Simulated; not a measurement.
# Cs2YAlO4: complex band structure

Wanted: the relaxed cell of Cs2YAlO4, its band edges and its decay constants. It is built by putting Al for part of the Y in the CsYO2 structure of space group P6_3/mmc, with the volume rescaled by atomic radii. The parent structure comes from the Materials Project.

Program: an electronic-structure code. Level of theory: LDA DFT, plane waves, PAW files, in the first sound run; inputs show where later runs differ. Results are calculated unless marked as measured.

The structure was built from a prototype and need not be the compound's stable phase.

## Step 1: Set-up

Symmetry: P-3m1, No. 164, trigonal system. Conventional cell: a = 3.410 Å, b = 3.410 Å, c = 13.186 Å, α = 90.00°, β = 90.00°, γ = 120.00°. Cs has 6 O at 2.96 Å nearest. Al has 6 O at 2.25 Å nearest. Nearest to Y lie 6 O at 2.25 Å. Nearest to O lie 3 Al at 2.25 Å and 3 Cs at 2.96 Å. Nearest to O lie 3 Y at 2.25 Å and 3 Cs at 2.96 Å. It derives from CsYO2. Al for part of the Y in the CsYO2 structure of space group P6_3/mmc. Farther neighbours and most contacts between anions are not listed.

Structure file:

```cif
data_structure
_symmetry_space_group_name_H-M 'P 1'
_symmetry_Int_Tables_number 1
_cell_length_a 3.4098
_cell_length_b 3.4098
_cell_length_c 13.1860
_cell_angle_alpha 90.000
_cell_angle_beta 90.000
_cell_angle_gamma 120.000
_cell_volume 132.77
loop_
_atom_site_label
_atom_site_type_symbol
_atom_site_fract_x
_atom_site_fract_y
_atom_site_fract_z
_atom_site_occupancy
Cs1 Cs 0.33333 0.66667 0.25000 1
Cs2 Cs 0.66667 0.33333 0.75000 1
Al3 Al 0.00000 0.00000 0.00000 1
Y4 Y 0.00000 0.00000 0.50000 1
O5 O 0.33333 0.66667 0.91760 1
O6 O 0.33333 0.66667 0.58240 1
O7 O 0.66667 0.33333 0.08240 1
O8 O 0.66667 0.33333 0.41760 1
```

## Step 2: Cell and atoms at rest

The substituted atoms don't fit the parent's cell, so cell and atoms relax together. A small smearing keeps the run stable in case the gap closes on the way.

input.yaml

```yaml
crystal:
  lattice:
    - [3.4097878944, 0.0, 0.0]
    - [-1.7048939472, 2.9529629381, 0.0]
    - [0.0, 0.0, 13.1859587518]
  atoms:
    - { symbol: Cs, position: [0.3333333333, 0.6666666667, 0.25] }
    - { symbol: Cs, position: [0.6666666667, 0.3333333333, 0.75] }
    - { symbol: Al, position: [0.0, 0.0, 0.0] }
    - { symbol: "Y", position: [0.0, 0.0, 0.5] }
    - { symbol: O, position: [0.3333333333, 0.6666666667, 0.91760137] }
    - { symbol: O, position: [0.3333333333, 0.6666666667, 0.58239863] }
    - { symbol: O, position: [0.6666666667, 0.3333333333, 0.08239863] }
    - { symbol: O, position: [0.6666666667, 0.3333333333, 0.41760137] }
kpoints:
  mp_grid: { grid: [8, 8, 2] }
scf:
  occupations: { method: gaussian, width: 0.03 }
hamiltonian:
  xc: lda
output:
  forces: true
  stress: true
relax:
  f_tol: 0.02
  max_steps: 60
  cell: {}
```

Command:

```
$ dft run input.yaml --threads 2 --pin off --max-ram 4096MiB --backend cpu --events-out ev --progress --plain --runs-dir out
```

Numbers of over 12 decimals in the logs are rounded to 6 here.

Log:

```text
Engine: dft, x86_64-unknown-linux-gnu
Pseudopotentials: kind: paw
Pseudopotential: Cs, paw, valence charge 9, recommended cutoff 420 eV (normal), Cs.paw
Pseudopotential: Al, paw, valence charge 3, recommended cutoff 420 eV (normal), Al.paw
Pseudopotential: Y, paw, valence charge 11, recommended cutoff 420 eV (normal), Y.paw
Pseudopotential: O, paw, valence charge 6, recommended cutoff 420 eV (normal), O.paw
Functional definition: SPW92
  exchange = slater_x
  correlation = pw_c
Crystal: 8 atoms, lattice volume = 132.769 Å³
Basis set: ecut = 420 eV, 2613 PW (Γ)
Bands: 36, of which v1, the nominal top of the filled ones, is band 28 counted from 1 (27 counted from 0)
Symmetry: 12 space group operations
Space group: P-3m1 (ITA 164), of the structure as read, at distance tolerance 5.1e-5 Å
k-points: 20 of 128
Non-local potential: Cs, projectors of the file, l = 0: 3, l = 1: 2, l = 2: 2, l = 3: 2
Non-local potential: Al, projectors of the file, l = 0: 2, l = 1: 2, l = 2: 1
Non-local potential: Y, projectors of the file, l = 0: 3, l = 1: 2, l = 2: 2, l = 3: 1
Non-local potential: O, projectors of the file, l = 0: 2, l = 1: 2, l = 2: 1
PAW form: soft (Blöchl's): semilocal exchange-correlation on the pseudo side does not see the compensation charge
PAW frozen core: Cs, regenerated for the run's functional, and the local potential with it (the file was generated under x = pbe(κ = 0.804, μ = 0.219515), c = pbe(β = 0.066725))
PAW frozen core: Al, regenerated for the run's functional, and the local potential with it (the file was generated under x = pbe(κ = 0.804, μ = 0.219515), c = pbe(β = 0.066725))
PAW frozen core: Y, regenerated for the run's functional, and the local potential with it (the file was generated under x = pbe(κ = 0.804, μ = 0.219515), c = pbe(β = 0.066725))
PAW frozen core: O, regenerated for the run's functional, and the local potential with it (the file was generated under x = pbe(κ = 0.804, μ = 0.219515), c = pbe(β = 0.066725))
PAW one-centre angular grid: Cs, 194 points (default); XC on 64 Gauss nodes
PAW one-centre angular grid: Al, 110 points (default); XC on 64 Gauss nodes
PAW one-centre angular grid: Y, 590 points (default); XC on 64 Gauss nodes
PAW one-centre angular grid: O, 110 points (default); XC on 64 Gauss nodes
Initial density: superposition of atomic densities (neutral atoms: chi_scale 0, normalization atom), corrected by the library's trained network
Initial wavefunctions: pseudopotential atomic-orbital guess
Functional: x = slater, c = lda
SCF iter   1: F=—  HF=-17497.693713 eV  |F-HF|=—  |Δ(HF+E_count)|=         —  Δρ=1.50e-2  dr2=3.07e-1  ethr=1.77e-3  ⟨swp⟩=9.4  Hψ=3833  notcnv=0  defer=8
preconditioner: auto → Resta (q_TF=auto, 2.363 Å⁻¹)  ε∞=3.9  [insulator: Δε(μ)=2.212 eV  Ē_g=13.862 eV  σ=0.030 eV  W_gap=1.00  n_scr=38 (ndim 8)  ℏωp=23.7 eV  f_vac=0.000  D(μ)=0.00/eV (n_scr^D=0)  ε∞_Penn≈3.9]
SCF iter   2: F=—  HF=-17497.625481 eV  |F-HF|=—  |Δ(HF+E_count)|=   6.82e-2  Δρ=4.01e-3  dr2=2.87e-2  ethr=5.49e-4  ⟨swp⟩=2.0  Hψ=1212  notcnv=0  defer=47
SCF iter   3: F=—  HF=-17497.618517 eV  |F-HF|=—  |Δ(HF+E_count)|=   6.96e-3  Δρ=1.27e-3  dr2=2.03e-3  ethr=5.12e-5  ⟨swp⟩=2.0  Hψ=1219  notcnv=0  defer=51
SCF iter   4: F=—  HF=-17497.617836 eV  |F-HF|=—  |Δ(HF+E_count)|=   6.81e-4  Δρ=2.69e-4  dr2=1.35e-4  ethr=3.63e-6  ⟨swp⟩=2.4  Hψ=1127  notcnv=0  defer=51
SCF iter   5: F=—  HF=-17497.617802 eV  |F-HF|=—  |Δ(HF+E_count)|=   3.44e-5  Δρ=8.53e-5  dr2=1.35e-5  ethr=2.41e-7  ⟨swp⟩=2.0  Hψ=1073  notcnv=0  defer=51
SCF iter   6: F=—  HF=-17497.617796 eV  |F-HF|=—  |Δ(HF+E_count)|=   6.08e-6  Δρ=3.21e-5  dr2=1.30e-6  ethr=2.40e-8  ⟨swp⟩=2.2  Hψ=1120  notcnv=0  defer=51
SCF iter   7: F=-17497.617796 eV  HF=-17497.617796 eV  |F-HF|=1.27e-8  |Δ(HF+E_count)|=   2.91e-7  Δρ=4.85e-6  dr2=3.07e-8  ethr=1.79e-10  ⟨swp⟩=3.1  Hψ=2995  notcnv=0
SCF 1 converged in 7 iterations: F = -17497.617796 eV  dr2 = 3.07e-8
  greatest PAW one-centre occupation: 0.993 electrons in one spin orbital (limit 2), on the Y atom at site 3 (counted from 0), in its partial waves of l = 0
relax step   1: F+E_penalty+E_count = -17497.61779565 eV  Δ(F+E_penalty+E_count) = +0.000e0 eV  max|allowed force component| = 1.783e0 eV/Å  Δτ_max = 0.0000 Å  P = -6.789 GPa  Ω = 132.769 Å³  (7 SCF iters, dr2 threshold 1.00e-7 eV, accepted)
Crystal: 8 atoms, lattice volume = 124.614 Å³
Basis set: ecut = 420 eV, 2503 PW (Γ)
Initial density: handed on by an earlier stage of this run
Initial wavefunctions: those handed on with the density
iter 1 solved again at ethr=8.69e-4 eV; its pass at ethr=3.10e-3 eV (dr2=4.87e-1 eV) is discarded
SCF iter   1: F=—  HF=-17498.458232 eV  |F-HF|=—  |Δ(HF+E_count)|=         —  Δρ=1.95e-2  dr2=4.95e-1  ethr=8.69e-4  ⟨swp⟩=1.3  Hψ=3916  notcnv=0
preconditioner: auto → Resta (q_TF=auto, 2.388 Å⁻¹)  ε∞=3.9  [insulator: Δε(μ)=2.522 eV  Ē_g=14.250 eV  σ=0.030 eV  W_gap=1.00  n_scr=26 (ndim 8)  ℏωp=24.4 eV  f_vac=0.000  D(μ)=0.00/eV (n_scr^D=0)  ε∞_Penn≈3.9]
SCF iter   2: F=—  HF=-17498.337216 eV  |F-HF|=—  |Δ(HF+E_count)|=   1.21e-1  Δρ=8.14e-3  dr2=7.15e-2  ethr=8.69e-4  ⟨swp⟩=2.9  Hψ=1214  notcnv=0
SCF iter   3: F=—  HF=-17498.318332 eV  |F-HF|=—  |Δ(HF+E_count)|=   1.89e-2  Δρ=3.59e-3  dr2=1.62e-2  ethr=1.28e-4  ⟨swp⟩=2.5  Hψ=1347  notcnv=0  defer=60
SCF iter   4: F=—  HF=-17498.314674 eV  |F-HF|=—  |Δ(HF+E_count)|=   3.66e-3  Δρ=9.12e-4  dr2=1.01e-3  ethr=2.89e-5  ⟨swp⟩=2.0  Hψ=1082  notcnv=0  defer=60
SCF iter   5: F=—  HF=-17498.314504 eV  |F-HF|=—  |Δ(HF+E_count)|=   1.71e-4  Δρ=6.01e-4  dr2=3.85e-4  ethr=1.80e-6  ⟨swp⟩=2.0  Hψ=1148  notcnv=0  defer=60
SCF iter   6: F=—  HF=-17498.314412 eV  |F-HF|=—  |Δ(HF+E_count)|=   9.10e-5  Δρ=1.20e-4  dr2=1.26e-5  ethr=6.87e-7  ⟨swp⟩=2.0  Hψ=1118  notcnv=0  defer=60
SCF iter   7: F=-17498.314411 eV  HF=-17498.314411 eV  |F-HF|=8.81e-8  |Δ(HF+E_count)|=   1.05e-6  Δρ=1.83e-5  dr2=3.60e-7  ethr=1.43e-9  ⟨swp⟩=3.0  Hψ=2948  notcnv=0
SCF 2 converged in 7 iterations: F = -17498.314411 eV  dr2 = 3.60e-7
relax step   2: F+E_penalty+E_count = -17498.31441136 eV  Δ(F+E_penalty+E_count) = -6.966e-1 eV  max|allowed force component| = 5.399e-1 eV/Å  Δτ_max = 0.1919 Å  P = -1.934 GPa  Ω = 124.614 Å³  energy of the carried Pulay correction = +2.531e-2 eV  (7 SCF iters, dr2 threshold 8.00e-7 eV, accepted)
Crystal: 8 atoms, lattice volume = 121.734 Å³
Basis set: ecut = 420 eV, 2419 PW (Γ)
iter 1 solved again at ethr=3.17e-4 eV; its pass at ethr=3.10e-3 eV (dr2=1.77e-1 eV) is discarded
SCF iter   1: F=—  HF=-17498.369885 eV  |F-HF|=—  |Δ(HF+E_count)|=         —  Δρ=6.79e-3  dr2=1.79e-1  ethr=3.17e-4  ⟨swp⟩=1.9  Hψ=3911  notcnv=0
preconditioner: auto → Resta (q_TF=auto, 2.397 Å⁻¹)  ε∞=4.0  [insulator: Δε(μ)=1.836 eV  Ē_g=14.313 eV  σ=0.030 eV  W_gap=1.00  n_scr=26 (ndim 8)  ℏωp=24.7 eV  f_vac=0.000  D(μ)=0.00/eV (n_scr^D=0)  ε∞_Penn≈4.0]
SCF iter   2: F=—  HF=-17498.337132 eV  |F-HF|=—  |Δ(HF+E_count)|=   3.28e-2  Δρ=2.81e-3  dr2=4.47e-2  ethr=3.17e-4  ⟨swp⟩=2.4  Hψ=1189  notcnv=0
SCF iter   3: F=—  HF=-17498.326851 eV  |F-HF|=—  |Δ(HF+E_count)|=   1.03e-2  Δρ=5.41e-4  dr2=1.47e-3  ethr=7.99e-5  ⟨swp⟩=2.9  Hψ=1328  notcnv=0  defer=44
SCF iter   4: F=—  HF=-17498.326361 eV  |F-HF|=—  |Δ(HF+E_count)|=   4.90e-4  Δρ=3.08e-4  dr2=1.16e-4  ethr=2.63e-6  ⟨swp⟩=2.0  Hψ=1190  notcnv=0  defer=44
SCF iter   5: F=—  HF=-17498.326331 eV  |F-HF|=—  |Δ(HF+E_count)|=   2.95e-5  Δρ=7.89e-5  dr2=5.49e-6  ethr=2.07e-7  ⟨swp⟩=2.0  Hψ=1151  notcnv=0  defer=44
SCF iter   6: F=-17498.326330 eV  HF=-17498.326330 eV  |F-HF|=5.46e-8  |Δ(HF+E_count)|=   6.41e-7  Δρ=1.34e-5  dr2=1.53e-7  ethr=1.43e-9  ⟨swp⟩=4.3  Hψ=2466  notcnv=0
SCF 3 converged in 6 iterations: F = -17498.326330 eV  dr2 = 1.53e-7
relax step   3: F+E_penalty+E_count = -17498.32633039 eV  Δ(F+E_penalty+E_count) = -1.192e-2 eV  max|allowed force component| = 5.734e-1 eV/Å  Δτ_max = 0.0984 Å  P = +1.274 GPa  Ω = 121.734 Å³  energy of the carried Pulay correction = +3.464e-2 eV  (6 SCF iters, dr2 threshold 8.00e-7 eV, accepted)
[...]
relax step   4: F+E_penalty+E_count = -17498.37067955 eV  Δ(F+E_penalty+E_count) = -4.435e-2 eV  max|allowed force component| = 1.629e-1 eV/Å  Δτ_max = 0.0482 Å  P = +0.536 GPa  Ω = 122.695 Å³  energy of the carried Pulay correction = +3.150e-2 eV  (6 SCF iters, dr2 threshold 8.00e-7 eV, accepted)
[...]
relax step   5: F+E_penalty+E_count = -17498.37162646 eV  Δ(F+E_penalty+E_count) = -9.469e-4 eV  max|allowed force component| = 1.854e-2 eV/Å  Δτ_max = 0.0079 Å  P = -0.037 GPa  Ω = 123.124 Å³  energy of the carried Pulay correction = +3.011e-2 eV  (5 SCF iters, dr2 threshold 8.00e-7 eV, accepted)
[...]
relax step   6: F+E_penalty+E_count = -17498.37204898 eV  Δ(F+E_penalty+E_count) = -4.225e-4 eV  max|allowed force component| = 2.099e-4 eV/Å  Δτ_max = 0.0015 Å  P = +0.001 GPa  Ω = 123.064 Å³  energy of the carried Pulay correction = +3.031e-2 eV  (5 SCF iters, dr2 threshold 1.00e-7 eV, accepted)
[...]
relax step   7: F+E_penalty+E_count = -17498.35104570 eV  Δ(F+E_penalty+E_count) = +2.100e-2 eV  max|allowed force component| = 1.253e-3 eV/Å  Δτ_max = 0.0000 Å  P = -0.271 GPa  Ω = 123.064 Å³  stress off target by 3.14e-1 GPa  SCF on the basis re-selected at this cell (its energy is not comparable with the rows above)  (7 SCF iters)
[...]
relax step   8: F+E_penalty+E_count = -17498.35221655 eV  Δ(F+E_penalty+E_count) = -1.171e-3 eV  max|allowed force component| = 1.985e-3 eV/Å  Δτ_max = 0.0009 Å  P = -0.016 GPa  Ω = 122.792 Å³  energy of the carried Pulay correction = +9.059e-4 eV  (5 SCF iters, dr2 threshold 2.46e-7 eV, accepted)
iter 1 solved again at ethr=8.15e-7 eV; its pass at ethr=3.10e-3 eV (dr2=4.56e-4 eV) is discarded
SCF iter   1: F=—  HF=-17498.351635 eV  |F-HF|=—  |Δ(HF+E_count)|=         —  Δρ=1.30e-5  dr2=4.29e-8  ethr=8.15e-7  ⟨swp⟩=3.1  Hψ=5981  notcnv=0
eigensolver tolerance schedule: the retry pair's looser diagonalisation over-reported the residual by 10636.59 of it (diagonalisation noise at an unbounded share of the residual, at the tolerance the schedule requests for it); recorded, not acted on — ethr = c·dr2/N_el stays at c = 1.0e-1
preconditioner: auto → Resta (q_TF=auto, 2.394 Å⁻¹)  ε∞=3.9  [insulator: Δε(μ)=2.619 eV  Ē_g=14.344 eV  σ=0.030 eV  W_gap=1.00  n_scr=26 (ndim 8)  ℏωp=24.6 eV  f_vac=0.000  D(μ)=0.00/eV (n_scr^D=0)  ε∞_Penn≈3.9]
SCF iter   2: F=—  HF=-17498.351635 eV  |F-HF|=—  |Δ(HF+E_count)|=   2.46e-7  Δρ=6.36e-6  dr2=1.74e-8  ethr=7.66e-11  ⟨swp⟩=2.8  Hψ=1463  notcnv=0
SCF iter   3: F=—  HF=-17498.351635 eV  |F-HF|=—  |Δ(HF+E_count)|=  7.28e-12  Δρ=2.94e-6  dr2=3.09e-9  ethr=3.11e-11  ⟨swp⟩=2.0  Hψ=939  notcnv=0
SCF iter   4: F=—  HF=-17498.351635 eV  |F-HF|=—  |Δ(HF+E_count)|=  1.46e-11  Δρ=3.36e-7  dr2=1.76e-10  ethr=5.52e-12  ⟨swp⟩=2.6  Hψ=1191  notcnv=0
SCF iter   5: F=—  HF=-17498.351635 eV  |F-HF|=—  |Δ(HF+E_count)|=  7.28e-12  Δρ=3.45e-7  dr2=1.23e-10  ethr=1.00e-12  ⟨swp⟩=4.3  Hψ=2451  notcnv=0
SCF iter   6: F=-17498.351635 eV  HF=-17498.351635 eV  |F-HF|=7.28e-12  |Δ(HF+E_count)|=  2.91e-11  Δρ=5.75e-8  dr2=3.18e-12  ethr=1.00e-12  ⟨swp⟩=3.0  Hψ=2497  notcnv=0
SCF 9 converged in 6 iterations: F = -17498.351635 eV  dr2 = 3.18e-12
relax step   9: F+E_penalty+E_count = -17498.35163521 eV  Δ(F+E_penalty+E_count) = +5.813e-4 eV  max|allowed force component| = 1.938e-3 eV/Å  Δτ_max = 0.0000 Å  P = -0.023 GPa  Ω = 122.792 Å³  stress off target by 3.08e-2 GPa  SCF on the basis re-selected at this cell (its energy is not comparable with the rows above)  (6 SCF iters)
basis re-selected at this cell: Δ(F+E_penalty+E_count) = +5.813e-4 eV, ΔP = -0.007 GPa vs the last step (what re-selecting the basis moved, of the pressure what is left beyond the Pulay correction that the steps carried, after the strain that the cell walked since its last selection, with what the two solves' SCF thresholds leave and, on support functions, any second-order correction that the steps lacked; it is no m [...]
SCF converged after 6 iterations
Free energy (F): -17498.351635 eV
Harris-Foulkes:  -17498.351635 eV  (|F-HF|=7.28e-12)
Internal energy: -17498.351635 eV  (E = F + TS)
E sigma→0 (E₀):  -17498.351635 eV
Fermi energy:    10.479008 eV
--- Per-component energies (eV) ---
  E_band       = -31.008184
  E_kinetic    = 1326.884719
  E_local      = -2687.052646  (includes V_loc(G=0)·N_el)
  E_nonlocal   = 327.106841
  E_hartree    = 1061.393515
  E_xc         = -857.357451
  E_vxc        = -868.099849  (∫ρ·V_xc dr)
  E_paw        = -13560.737460  (= ΣΔE_a)
  E_vpaw       = -252.644230  (= ΣTr[D̂ρ^β])
  E_aug_tail   = 0.009983  (compensation charges beyond the density's cutoff)
  E_ewald      = -3109.913238
  E_core_change = 1.314101  (= ΣΔE_core)
  E_smearing   = -0.000000  (= −TS)
  E_closure    = 0.000000  (closes the sum)
  Σ components = -17498.351635   (vs F -17498.351635, Δ=0.00e0)
--- Forces (eV/Å), atoms counted from 1 ---
  atom   1  Cs    -0.00000000     0.00000000    -0.00114046
  atom   2  Cs     0.00000000     0.00000000     0.00114046
  atom   3  Al    -0.00000000    -0.00000000     0.00000000
  atom   4  Y      0.00000000     0.00000000     0.00000000
  atom   5  O     -0.00000000     0.00000000    -0.00011630
  atom   6  O     -0.00000000     0.00000000     0.00193756
  atom   7  O      0.00000000     0.00000000     0.00011630
  atom   8  O      0.00000000    -0.00000000    -0.00193756
  max |Σ_I F_I| component: 2.08e-17 eV/Å
--- Stress (GPa, compression-positive) ---
       -0.018916       0.000000       0.000000
        0.000000      -0.018916      -0.000000
        0.000000      -0.000000      -0.030804
  P = ⅓ Tr σ = -0.0229 GPa (-0.229 kbar)
--- Relaxed structure (7 steps of the walk, 7 accepted, 2 SCFs on fresh bases) ---
  F+E_penalty+E_count = -17498.35163521 eV   max|allowed force component| = 1.938e-3 eV/Å   (the final SCF, on the basis selected at the relaxed cell)
  cell:  # Å, volume = 122.7922 Å³
    - [3.290383, 0.0, 0]
    - [-1.645192, 2.849556, -4.570242327285011e-18]
    - [0, -2.04076475312695e-17, 13.096260]
  atoms:
    - { symbol: Cs, position: [0.333333, 0.666667, 0.239180] }
    - { symbol: Cs, position: [0.666667, 0.333333, 0.760820] }
    - { symbol: Al, position: [0, 0, 0] }
    - { symbol: Y, position: [0, 0, 0.500000] }
    - { symbol: O, position: [0.333333, 0.666667, 0.931697] }
    - { symbol: O, position: [0.333333, 0.666667, 0.589919] }
    - { symbol: O, position: [0.666667, 0.333333, 0.068303] }
    - { symbol: O, position: [0.666667, 0.333333, 0.410081] }
```

It took 27 s on 2 threads of Intel Xeon Platinum 8488C (Sapphire Rapids), shared host; peak memory 0.52 GiB; 51 s of CPU time.

Relaxation path:

```
step  energy less that of the first step (eV)  largest force component (eV/Å)  pressure (GPa)  volume (Å³)
   1                                   0.0000                          1.7828           -6.79       132.77
   2                                  -0.6966                          0.5399           -1.93       124.61
   3                                  -0.7085                          0.5734            1.27       121.73
   4                                  -0.7529                          0.1629            0.54       122.69
   5                                  -0.7538                          0.0185           -0.04       123.12
   6                                  -0.7543                          0.0002            0.00       123.06
  7*                                  -0.7333                          0.0013           -0.27       123.06
   8                                  -0.7344                          0.0020           -0.02       122.79
  9*                                  -0.7338                          0.0019           -0.02       122.79
```

Relaxation steps marked * repeat the geometry before them on a plane-wave basis chosen anew for their cell, so energy and pressure can jump there.

The run keeps the 12 symmetry operations that it works with, so distortions that break them were not tested.

```
conventional cell, symmetrised  before   after  change
                         a (Å)   3.410   3.290  -3.5 %
                         b (Å)   3.410   3.290  -3.5 %
                         c (Å)  13.186  13.096  -0.7 %
              volume (Å³/atom)   16.60   15.35  -7.5 %
```

The atoms that moved most (Å, as changes of fractional coordinates times the final cell):

```
atom     dx     dy      dz  length
  O7  0.000  0.000  -0.185   0.185
  O5  0.000  0.000   0.185   0.185
 Cs1  0.000  0.000  -0.142   0.142
 Cs2  0.000  0.000   0.142   0.142
  O6  0.000  0.000   0.098   0.098
  O8  0.000  0.000  -0.098   0.098
```

This step gave:

- free energy: -17498.3516 eV
- Fermi energy: 10.48 eV
- pressure: -0.02288 GPa

The largest force component on a free atom ends at 0.0019 eV/Å.

(Continued in part 2 of 2.)

[Logs are printed without paths, hosts, clocks, repeated set-up lines and the standing remarks that a program may print on its own settings, such as how far it seeks lower states.]

[Hosts, paths, dates, database ids (printed as entryN), source tags and the programs' standing remarks are cut or masked in the printed files.]
